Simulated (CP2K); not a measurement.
Two runs for the O K edge of maleic anhydride. Run A: CP2K XAS_TDP, all-electron GAPW, PBEh(45%), aug-cc-pVDZ, TDA, no relativity. Run B differs in one setting.

First lines with a strength over 0.0015. A:

```tsv
atom	energy (eV)	states	strength, one atom
O1 (bonded to C), 2 alike	526.44	1	0.0384
	531.58	1	0.0054
	533.21	1	0.0041
	534.06	1	0.0038
	534.30	1	0.0032
O3 (bonded to 2 C)	531.66	1	0.0255
	533.19	1	0.0096
	533.91	1	0.0488
	534.48	1	0.0036
	534.80	1	0.0189
```

B:

```tsv
atom	energy (eV)	states	strength, one atom
O1 (bonded to C), 2 alike	531.26	1	0.0380
	536.40	1	0.0054
	538.03	1	0.0041
	538.88	1	0.0038
	539.12	1	0.0032
O3 (bonded to 2 C)	536.06	1	0.0253
	537.59	1	0.0095
	538.31	1	0.0484
	538.87	1	0.0036
	539.20	1	0.0188
```

Question: Which was it: the basis, scalar relativity switched on, GW2X switched on, the functional?

GW2X switched on. GW2X shifts an atom's lines together and keeps their spacings. Against PBEh(45%) in aug-cc-pVDZ, the leading lines move by +4.82 eV (O1, to 531.26) and +4.40 eV (O3, to 536.06).

Wall times of the underlying runs (CP2K, core-level spectrum, PBEh(45%), all-electron, C4H2O3, 9 atoms, basis aug-cc-pVDZ): 2 runs, 18 to 49 s each, on 4 threads of Arm Neoverse V1, shared host.

[Banner, clock and machine lines of the logs are left out without a mark of their own.]

[Logs are printed without paths, hosts, clocks, repeated set-up lines and the standing remarks that a program may print on its own settings, such as how far it seeks lower states.]

[Hosts, paths, dates, database ids (printed as entryN), source tags and the programs' standing remarks are cut or masked in the printed files.]
